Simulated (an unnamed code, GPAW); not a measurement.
**Alpha-Al2Se3 ferroelectric layer monolayer: converging a work function**

Aim: the settings at which the work function of alpha-Al2Se3 ferroelectric layer monolayer stops moving. Where a layer proves gapped, the work function hangs on where the smearing puts the Fermi level, and the band edges take its place.

Method: unnamed-code plane waves; layer without images along its normal, relaxation of atoms and in-plane cell, in the first sound run; inputs show where later runs differ, in GPAW 26.7.0 and the unnamed code.

## Step 1: The structure

The cell holds 5 atoms: 3 Se and 2 Al. Cell: a = 3.790 Å, b = 3.790 Å, c = 20.612 Å, α = 90.0°, β = 90.0°, γ = 120.0°. Vacuum lies along c.

## Step 2: Relaxing the atoms

The atoms are relaxed first, since the surface dipole, and with it the work function, follows the positions of the outer layers.

Input file input.yaml:

```yaml
crystal:
  lattice:
    - [3.79, 0.0, 0.0]
    - [-1.895, 3.2822362803, 0.0]
    - [0.0, 0.0, 20.6121184616]
  atoms:
    - { symbol: Se, position: [0.0, 0.0, 0.3396060436] }
    - { symbol: Al, position: [0.3333333333, 0.6666666667, 0.4012196463] }
    - { symbol: Se, position: [0.3333333333, 0.6666666667, 0.5181411555] }
    - { symbol: Al, position: [0.6666666667, 0.3333333333, 0.5997500201] }
    - { symbol: Se, position: [0.0, 0.0, 0.6603939564] }
  periodic: [true, true, false]
kpoints:
  mp_grid: { grid: [9, 9, 1] }
hamiltonian:
  xc: pbe
scf:
  occupations: { method: fermi_dirac, width: 0.05 }
relax:
  f_tol: 0.01
  max_steps: 90
  cell: {}
```

Launch:

```bash
dft run input.yaml --threads 4 --pin off --max-ram 8192MiB --backend cpu --events-out ev --progress --plain --runs-dir out
```

Numbers of over 12 decimals in the logs are rounded to 6 here.

Log:

```text
Warning: crystal.periodic: the lattice vector that does not repeat stood 0.000° off the slab's normal, 20.612 Å along it as the deck builds it. The run solves the slab on a vector along the normal, 37.024 Å long, with every atom where it was (on the deck's vector they left 14.00 Å outside them, and the widest stretch free of ions among them is 2.41 Å). A fractional position that the run reports is one of the run's ce [...]
crystal.periodic: the lattice vector that does not repeat stood 0.000° off the slab's normal, 20.612 Å along it as the deck builds it. The run solves the slab on a vector along the normal, 37.024 Å long, with every atom where it was (on the deck's vector they left 14.00 Å outside them, and the widest stretch free of ions among them is 2.41 Å). A fractional position that the run reports is one of the run's cell, which [...]
Engine: dft, x86_64-unknown-linux-gnu
Pseudopotentials: kind: paw
Pseudopotential: Se, paw, valence charge 16, recommended cutoff 420 eV (normal), Se.paw
Pseudopotential: Al, paw, valence charge 3, recommended cutoff 420 eV (normal), Al.paw
Functional definition: PBE
  parameter kappa = 0.804
  parameter beta = 0.066725
  exchange = pbe_x(kappa = kappa, mu = beta*pi^2/3)
  correlation = pbe_c(beta = beta)
Crystal: 5 atoms, lattice volume = 460.569 Å³
Basis set: ecut = 420 eV, 9003 PW (Γ), exchange–correlation on 54×54×500 points (8 copies of the dense FFT grid, shifted against one another)
Bands: 33, of which v1, the nominal top of the filled ones, is band 27 counted from 1 (26 counted from 0)
Symmetry: 6 space group operations
Space group: P3m1 (ITA 156), of the structure as read, at distance tolerance 7.7e-5 Å
k-points: 12 of 81 (time reversal used)
Non-local potential: Se, projectors of the file, l = 0: 2, l = 1: 2, l = 2: 3, l = 3: 1
Non-local potential: Al, projectors of the file, l = 0: 2, l = 1: 2, l = 2: 1
PAW form: soft (Blöchl's): semilocal exchange-correlation on the pseudo side does not see the compensation charge
PAW one-centre angular grid: Se, 590 points (default); XC on 64 Gauss nodes
PAW one-centre angular grid: Al, 110 points (default); XC on 64 Gauss nodes
Initial density: superposition of atomic densities (neutral atoms: chi_scale 0, normalization atom), corrected by the library's trained network
Initial wavefunctions: pseudopotential atomic-orbital guess
Functional: x = pbe(κ = 0.804, μ = 0.219515), c = pbe(β = 0.066725)
SCF iter   1: F=—  HF=-17486.240030 eV  |F-HF|=—  |Δ(HF+E_count)|=         —  Δρ=1.56e-3  dr2=3.07e-1  ethr=1.77e-3  ⟨swp⟩=13.4  Hψ=2449  notcnv=0
preconditioner: auto → Resta (q_TF=auto, 1.909 Å⁻¹)  ε∞=1.8  [insulator: Δε(μ)=1.807 eV  Ē_g=9.315 eV  σ=0.050 eV  W_gap=1.00  n_scr=22 (ndim 8)  ℏωp=8.5 eV  f_vac=0.722  D(μ)=0.00/eV (n_scr^D=0)  ε∞_Penn≈1.8  vacuum switching on, ρ_ref=6.3e-3 e/Å³]
SCF iter   2: F=—  HF=-17486.306248 eV  |F-HF|=—  |Δ(HF+E_count)|=   6.62e-2  Δρ=3.59e-3  dr2=1.17e0  ethr=5.68e-4  ⟨swp⟩=4.1  Hψ=739  notcnv=0  defer=16  recentre
SCF iter   3: F=—  HF=-17486.206258 eV  |F-HF|=—  |Δ(HF+E_count)|=   1.00e-1  Δρ=4.23e-4  dr2=7.24e-3  ethr=5.68e-4  ⟨swp⟩=3.9  Hψ=714  notcnv=0  defer=11
SCF iter   4: F=—  HF=-17486.204969 eV  |F-HF|=—  |Δ(HF+E_count)|=   1.29e-3  Δρ=2.36e-4  dr2=1.14e-3  ethr=1.34e-5  ⟨swp⟩=2.8  Hψ=668  notcnv=0  defer=13
SCF iter   5: F=—  HF=-17486.205020 eV  |F-HF|=—  |Δ(HF+E_count)|=   5.14e-5  Δρ=9.96e-5  dr2=2.78e-4  ethr=2.10e-6  ⟨swp⟩=2.2  Hψ=523  notcnv=0  defer=13
SCF iter   6: F=—  HF=-17486.205012 eV  |F-HF|=—  |Δ(HF+E_count)|=   7.62e-6  Δρ=4.03e-5  dr2=3.14e-5  ethr=5.16e-7  ⟨swp⟩=2.0  Hψ=527  notcnv=0  defer=13
SCF iter   7: F=—  HF=-17486.204947 eV  |F-HF|=—  |Δ(HF+E_count)|=   6.59e-5  Δρ=1.26e-5  dr2=1.45e-6  ethr=5.82e-8  ⟨swp⟩=2.7  Hψ=574  notcnv=0  defer=13
SCF iter   8: F=-17486.204947 eV  HF=-17486.204947 eV  |F-HF|=2.11e-7  |Δ(HF+E_count)|=   4.88e-7  Δρ=4.37e-6  dr2=9.46e-8  ethr=1.85e-10  ⟨swp⟩=5.0  Hψ=1914  notcnv=0
SCF 1 converged in 8 iterations: F = -17486.204947 eV  dr2 = 9.46e-8
  greatest PAW one-centre occupation: 1.000 electrons in one spin orbital (limit 2), on the Se atom at site 2 (counted from 0), in its partial waves of l = 2
relax step   1: F+E_penalty+E_count = -17486.20494728 eV  Δ(F+E_penalty+E_count) = +0.000e0 eV  max|allowed force component| = 1.043e0 eV/Å  Δτ_max = 0.0000 Å  P = -1.536 N/m  Ω = 460.569 Å³  fix = [c, alpha, beta]  reactions: c +0.000 N/m  (8 SCF iters, dr2 threshold 1.00e-7 eV, accepted)
Crystal: 5 atoms, lattice volume = 461.553 Å³
Basis set: ecut = 420 eV, 9039 PW (Γ), exchange–correlation on 54×54×500 points (8 copies of the dense FFT grid, shifted against one another)
Initial density: handed on by an earlier stage of this run
Initial wavefunctions: those handed on with the density
iter 1 solved again at ethr=2.28e-4 eV; its pass at ethr=3.10e-3 eV (dr2=1.23e-1 eV) is discarded
SCF iter   1: F=—  HF=-17486.365598 eV  |F-HF|=—  |Δ(HF+E_count)|=         —  Δρ=3.65e-3  dr2=1.28e-1  ethr=2.28e-4  ⟨swp⟩=2.0  Hψ=2577  notcnv=0
preconditioner: auto → Resta (q_TF=auto, 1.908 Å⁻¹)  ε∞=1.8  [insulator: Δε(μ)=1.818 eV  Ē_g=9.478 eV  σ=0.050 eV  W_gap=1.00  n_scr=22 (ndim 8)  ℏωp=8.5 eV  f_vac=0.732  D(μ)=0.00/eV (n_scr^D=0)  ε∞_Penn≈1.8  vacuum switching on, ρ_ref=6.5e-3 e/Å³]
SCF iter   2: F=—  HF=-17486.364049 eV  |F-HF|=—  |Δ(HF+E_count)|=   1.55e-3  Δρ=2.21e-3  dr2=1.85e-1  ethr=2.28e-4  ⟨swp⟩=4.4  Hψ=991  notcnv=0  defer=12
SCF iter   3: F=—  HF=-17486.349668 eV  |F-HF|=—  |Δ(HF+E_count)|=   1.44e-2  Δρ=1.48e-3  dr2=4.14e-2  ethr=2.28e-4  ⟨swp⟩=4.7  Hψ=675  notcnv=0  defer=15
SCF iter   4: F=—  HF=-17486.345358 eV  |F-HF|=—  |Δ(HF+E_count)|=   4.31e-3  Δρ=7.75e-4  dr2=4.69e-3  ethr=7.67e-5  ⟨swp⟩=2.8  Hψ=663  notcnv=0  defer=15
SCF iter   5: F=—  HF=-17486.344928 eV  |F-HF|=—  |Δ(HF+E_count)|=   4.30e-4  Δρ=2.14e-4  dr2=2.30e-4  ethr=8.69e-6  ⟨swp⟩=2.5  Hψ=506  notcnv=0  defer=15
SCF iter   6: F=—  HF=-17486.344878 eV  |F-HF|=—  |Δ(HF+E_count)|=   4.94e-5  Δρ=6.82e-5  dr2=3.43e-5  ethr=4.27e-7  ⟨swp⟩=2.9  Hψ=593  notcnv=0  defer=15
SCF iter   7: F=—  HF=-17486.344880 eV  |F-HF|=—  |Δ(HF+E_count)|=   1.26e-6  Δρ=1.65e-5  dr2=1.55e-6  ethr=6.36e-8  ⟨swp⟩=3.0  Hψ=601  notcnv=0  defer=15
SCF iter   8: F=-17486.344880 eV  HF=-17486.344880 eV  |F-HF|=1.53e-7  |Δ(HF+E_count)|=   4.84e-7  Δρ=5.39e-6  dr2=1.62e-7  ethr=9.26e-10  ⟨swp⟩=7.0  Hψ=1768  notcnv=0
SCF 2 converged in 8 iterations: F = -17486.344880 eV  dr2 = 1.62e-7
relax step   2: F+E_penalty+E_count = -17486.34488022 eV  Δ(F+E_penalty+E_count) = -1.399e-1 eV  max|allowed force component| = 3.707e-1 eV/Å  Δτ_max = 0.1947 Å  P = -0.082 N/m  Ω = 461.553 Å³  energy of the carried Pulay correction = -3.169e-5 eV  fix = [c, alpha, beta]  reactions: c -0.000 N/m  (8 SCF iters, dr2 threshold 5.00e-7 eV, accepted)
Crystal: 5 atoms, lattice volume = 460.467 Å³
iter 1 solved again at ethr=6.72e-6 eV; its pass at ethr=3.10e-3 eV (dr2=3.63e-3 eV) is discarded
SCF iter   1: F=—  HF=-17486.351578 eV  |F-HF|=—  |Δ(HF+E_count)|=         —  Δρ=3.80e-4  dr2=3.92e-3  ethr=6.72e-6  ⟨swp⟩=2.4  Hψ=2185  notcnv=0
preconditioner: auto → Resta (q_TF=auto, 1.909 Å⁻¹)  ε∞=1.8  [insulator: Δε(μ)=1.631 eV  Ē_g=9.454 eV  σ=0.050 eV  W_gap=1.00  n_scr=22 (ndim 8)  ℏωp=8.5 eV  f_vac=0.730  D(μ)=0.00/eV (n_scr^D=0)  ε∞_Penn≈1.8  vacuum switching on, ρ_ref=6.5e-3 e/Å³]
SCF iter   2: F=—  HF=-17486.351998 eV  |F-HF|=—  |Δ(HF+E_count)|=   4.20e-4  Δρ=3.26e-4  dr2=9.17e-3  ethr=6.72e-6  ⟨swp⟩=3.6  Hψ=704  notcnv=0  recentre
SCF iter   3: F=—  HF=-17486.351116 eV  |F-HF|=—  |Δ(HF+E_count)|=   8.81e-4  Δρ=2.03e-4  dr2=5.79e-4  ethr=6.72e-6  ⟨swp⟩=3.2  Hψ=609  notcnv=0
SCF iter   4: F=—  HF=-17486.351041 eV  |F-HF|=—  |Δ(HF+E_count)|=   7.58e-5  Δρ=5.30e-5  dr2=2.88e-5  ethr=1.07e-6  ⟨swp⟩=2.7  Hψ=653  notcnv=0  defer=2
SCF iter   5: F=—  HF=-17486.350957 eV  |F-HF|=—  |Δ(HF+E_count)|=   8.38e-5  Δρ=1.96e-5  dr2=3.18e-6  ethr=5.33e-8  ⟨swp⟩=3.0  Hψ=646  notcnv=0  defer=2
SCF iter   6: F=-17486.350957 eV  HF=-17486.350957 eV  |F-HF|=6.71e-8  |Δ(HF+E_count)|=   2.14e-8  Δρ=6.21e-6  dr2=3.00e-7  ethr=9.26e-10  ⟨swp⟩=5.2  Hψ=1892  notcnv=0
SCF 3 converged in 6 iterations: F = -17486.350957 eV  dr2 = 3.00e-7
relax step   3: F+E_penalty+E_count = -17486.35095686 eV  Δ(F+E_penalty+E_count) = -6.077e-3 eV  max|allowed force component| = 1.387e-1 eV/Å  Δτ_max = 0.0146 Å  P = -0.007 N/m  Ω = 460.467 Å³  energy of the carried Pulay correction = +3.313e-6 eV  fix = [c, alpha, beta]  reactions: c -0.000 N/m  (6 SCF iters, dr2 threshold 5.00e-7 eV, accepted)
[...]
relax step   4: F+E_penalty+E_count = -17486.35159930 eV  Δ(F+E_penalty+E_count) = -6.424e-4 eV  max|allowed force component| = 2.153e-2 eV/Å  Δτ_max = 0.0077 Å  P = -0.009 N/m  Ω = 460.116 Å³  energy of the carried Pulay correction = +1.465e-5 eV  fix = [c, alpha, beta]  reactions: c -0.000 N/m  (6 SCF iters, dr2 threshold 5.00e-7 eV, accepted)
[...]
relax step   5: F+E_penalty+E_count = -17486.35162156 eV  Δ(F+E_penalty+E_count) = -2.225e-5 eV  max|allowed force component| = 1.197e-3 eV/Å  Δτ_max = 0.0016 Å  P = -0.007 N/m  Ω = 460.101 Å³  energy of the carried Pulay correction = +1.513e-5 eV  fix = [c, alpha, beta]  reactions: c -0.000 N/m  (6 SCF iters, dr2 threshold 2.90e-8 eV, accepted)
Initial wavefunctions: pseudopotential atomic-orbital guess (no wavefunctions were taken with the density)
iter 1 solved again at ethr=5.11e-7 eV; its pass at ethr=3.10e-3 eV (dr2=2.76e-4 eV) is discarded
SCF iter   1: F=—  HF=-17486.351676 eV  |F-HF|=—  |Δ(HF+E_count)|=         —  Δρ=1.69e-6  dr2=2.81e-8  ethr=5.11e-7  ⟨swp⟩=5.2  Hψ=3856  notcnv=0
eigensolver tolerance schedule: the retry pair's looser diagonalisation over-reported the residual by 9823.97 of it (diagonalisation noise at an unbounded share of the residual, at the tolerance the schedule requests for it); recorded, not acted on — ethr = c·dr2/N_el stays at c = 1.0e-1
preconditioner: auto → Resta (q_TF=auto, 1.909 Å⁻¹)  ε∞=1.8  [insulator: Δε(μ)=1.717 eV  Ē_g=9.478 eV  σ=0.050 eV  W_gap=1.00  n_scr=22 (ndim 8)  ℏωp=8.5 eV  f_vac=0.730  D(μ)=0.00/eV (n_scr^D=0)  ε∞_Penn≈1.8  vacuum switching on, ρ_ref=6.5e-3 e/Å³]
SCF iter   2: F=—  HF=-17486.351606 eV  |F-HF|=—  |Δ(HF+E_count)|=   7.05e-5  Δρ=1.54e-6  dr2=1.23e-7  ethr=5.20e-11  ⟨swp⟩=5.2  Hψ=1315  notcnv=0
SCF iter   3: F=—  HF=-17486.351606 eV  |F-HF|=—  |Δ(HF+E_count)|=   1.24e-8  Δρ=7.59e-7  dr2=2.83e-9  ethr=5.20e-11  ⟨swp⟩=2.2  Hψ=485  notcnv=0
SCF iter   4: F=—  HF=-17486.351606 eV  |F-HF|=—  |Δ(HF+E_count)|=  1.27e-10  Δρ=4.94e-7  dr2=1.54e-9  ethr=5.24e-12  ⟨swp⟩=2.9  Hψ=570  notcnv=0
SCF iter   5: F=—  HF=-17486.351606 eV  |F-HF|=—  |Δ(HF+E_count)|=  6.26e-10  Δρ=1.98e-7  dr2=6.11e-10  ethr=2.85e-12  ⟨swp⟩=2.5  Hψ=517  notcnv=0
SCF iter   6: F=—  HF=-17486.351606 eV  |F-HF|=—  |Δ(HF+E_count)|=  8.73e-11  Δρ=4.11e-8  dr2=1.93e-11  ethr=1.13e-12  ⟨swp⟩=2.9  Hψ=556  notcnv=0
SCF iter   7: F=-17486.351606 eV  HF=-17486.351606 eV  |F-HF|=7.64e-11  |Δ(HF+E_count)|=  5.82e-11  Δρ=1.62e-8  dr2=3.21e-12  ethr=1.00e-12  ⟨swp⟩=9.2  Hψ=2198  notcnv=0
SCF 6 converged in 7 iterations: F = -17486.351606 eV  dr2 = 3.21e-12
relax step   6: F+E_penalty+E_count = -17486.35160572 eV  Δ(F+E_penalty+E_count) = +1.583e-5 eV  max|allowed force component| = 1.214e-3 eV/Å  Δτ_max = 0.0000 Å  P = -0.006 N/m  Ω = 460.101 Å³  fix = [c, alpha, beta]  reactions: c -0.000 N/m  stress off target by 6.21e-3 N/m on what of the cell is left free  SCF on the basis re-selected at this cell (its energy is not comparable with the rows above)  (7 SCF iters)
basis re-selected at this cell: Δ(F+E_penalty+E_count) = +1.583e-5 eV, ΔP = +0.001 N/m vs the last step (what re-selecting the basis moved, of the pressure what is left beyond the Pulay correction that the steps carried, after the strain that the cell walked since its last selection, with what the two solves' SCF thresholds leave and, on support functions, any second-order correction that the steps lacked; it is no m [...]
SCF converged after 7 iterations
Free energy (F): -17486.351606 eV
Harris-Foulkes:  -17486.351606 eV  (|F-HF|=7.64e-11)
Internal energy: -17486.351606 eV  (E = F + TS)
E sigma→0 (E₀):  -17486.351606 eV
Entropy (-TS):   -0.000000 eV (-0.000 meV/atom)
Fermi energy:    -4.746321 eV
--- Per-component energies (eV) ---
  E_band       = -1836.262286
  E_kinetic    = 402.767533
  E_local      = -142301.640328  (includes V_loc(G=0)·N_el)
  E_nonlocal   = -1768.791334
  E_hartree    = 70766.626312
  E_xc         = -392.769276
  E_vxc        = -353.365095  (∫ρ·V_xc dr)
  E_paw        = -6667.346939  (= ΣΔE_a)
  E_vpaw       = 651.516133  (= ΣTr[D̂ρ^β])
  E_aug_tail   = -0.001801  (compensation charges beyond the density's cutoff)
  E_ewald      = 62474.804229
  E_smearing   = -0.000000  (= −TS)
  E_closure    = 0.000000  (closes the sum)
  Σ components = -17486.351606   (vs F -17486.351606, Δ=0.00e0)
--- Forces (eV/Å), atoms counted from 1 ---
  atom   1  Se     0.00000000     0.00000000     0.00026890
  atom   2  Al     0.00000000     0.00000000    -0.00010544
  atom   3  Se     0.00000000     0.00000000     0.00042133
  atom   4  Al     0.00000000     0.00000000    -0.00121597
  atom   5  Se     0.00000000     0.00000000     0.00062375
  max |Σ_I F_I| component: 7.43e-6 eV/Å
--- 2D stress c σ (N/m, compression-positive) ---
       -0.006213       0.000000      -0.000000
        0.000000      -0.006213      -0.000000
       -0.000000      -0.000000      -0.000000
  P = ½ c Tr σ = -0.0062 N/m
--- Relaxed structure (5 steps of the walk, 5 accepted, 1 SCFs on fresh bases) ---
  F+E_penalty+E_count = -17486.35160572 eV   max|allowed force component| = 1.214e-3 eV/Å   (the final SCF, on the basis selected at the relaxed cell)
  cell:  # Å, volume = 460.1007 Å³
    - [3.788071, -1.4280302309040708e-19, 0]
    - [-1.894035, 3.280565, 0]
    - [0, 0, 37.024237]
  atoms:
    - { symbol: Se, position: [-1.480297366145334e-17, -3.330669073907781e-17, 0.194577] }
    - { symbol: Al, position: [0.333333, 0.666667, 0.225175] }
    - { symbol: Se, position: [0.333333, 0.666667, 0.288059] }
    - { symbol: Al, position: [0.666667, 0.333333, 0.330815] }
    - { symbol: Se, position: [-1.480297366145334e-17, -3.330669073907781e-17, 0.363813] }
```

Elapsed: 17 s, on 4 threads of Intel Xeon 6975P-C (Granite Rapids), shared host; peak memory 0.85 GiB.

Relaxation path:

```csv
step,energy less that of the first step (eV),largest force component (eV/Å),volume (Å³)
1,0.0000,1.0432,460.57
2,-0.1399,0.3707,461.55
3,-0.1460,0.1387,460.47
4,-0.1467,0.0215,460.12
5,-0.1467,0.0012,460.10
6*,-0.1467,0.0012,460.10
```

Relaxation steps marked * repeat the geometry before them on a plane-wave basis chosen anew for their cell, so energy and pressure can jump there.

Forces are held to the 6 operations that the run works with; a distortion that breaks them can't arise in this run.

```csv
cell as run,before,after,change
a (Å),3.790,3.788,-0.1 %
b (Å),3.790,3.788,-0.1 %
```

The atoms that moved most (Å, along periodic axes as changes of fractional coordinates times the final cell, across vacuum about the mean position):

```csv
atom,dx,dy,dz,length
Se1,0.000,0.000,0.204,0.204
Se5,0.000,0.000,-0.142,0.142
Al4,0.000,0.000,-0.114,0.114
Al2,0.000,0.000,0.067,0.067
Se3,0.000,0.000,-0.015,0.015
```

Final coordinates:

```xyz
5
Lattice="3.7881 0.0000 0.0000 -1.8940 3.2806 0.0000 0.0000 0.0000 37.0242" Properties=species:S:1:pos:R:3
Se    0.0000    0.0000    7.2041
Al    0.0000    2.1870    8.3369
Se    0.0000    2.1870   10.6652
Al    1.8940    1.0935   12.2482
Se    0.0000    0.0000   13.4699
```

This step gave:

- free energy: -17486.3516 eV
- gap by band count: 1.717 eV
- symmetry operations: 6

The relaxation lowered the energy of the cell by 0.147 eV.

(Continued in part 2 of 3.)

[Logs are printed without paths, hosts, clocks, repeated set-up lines and the standing remarks that a program may print on its own settings, such as how far it seeks lower states.]

[Hosts, paths, dates, database ids (printed as entryN), source tags and the programs' standing remarks are cut or masked in the printed files.]
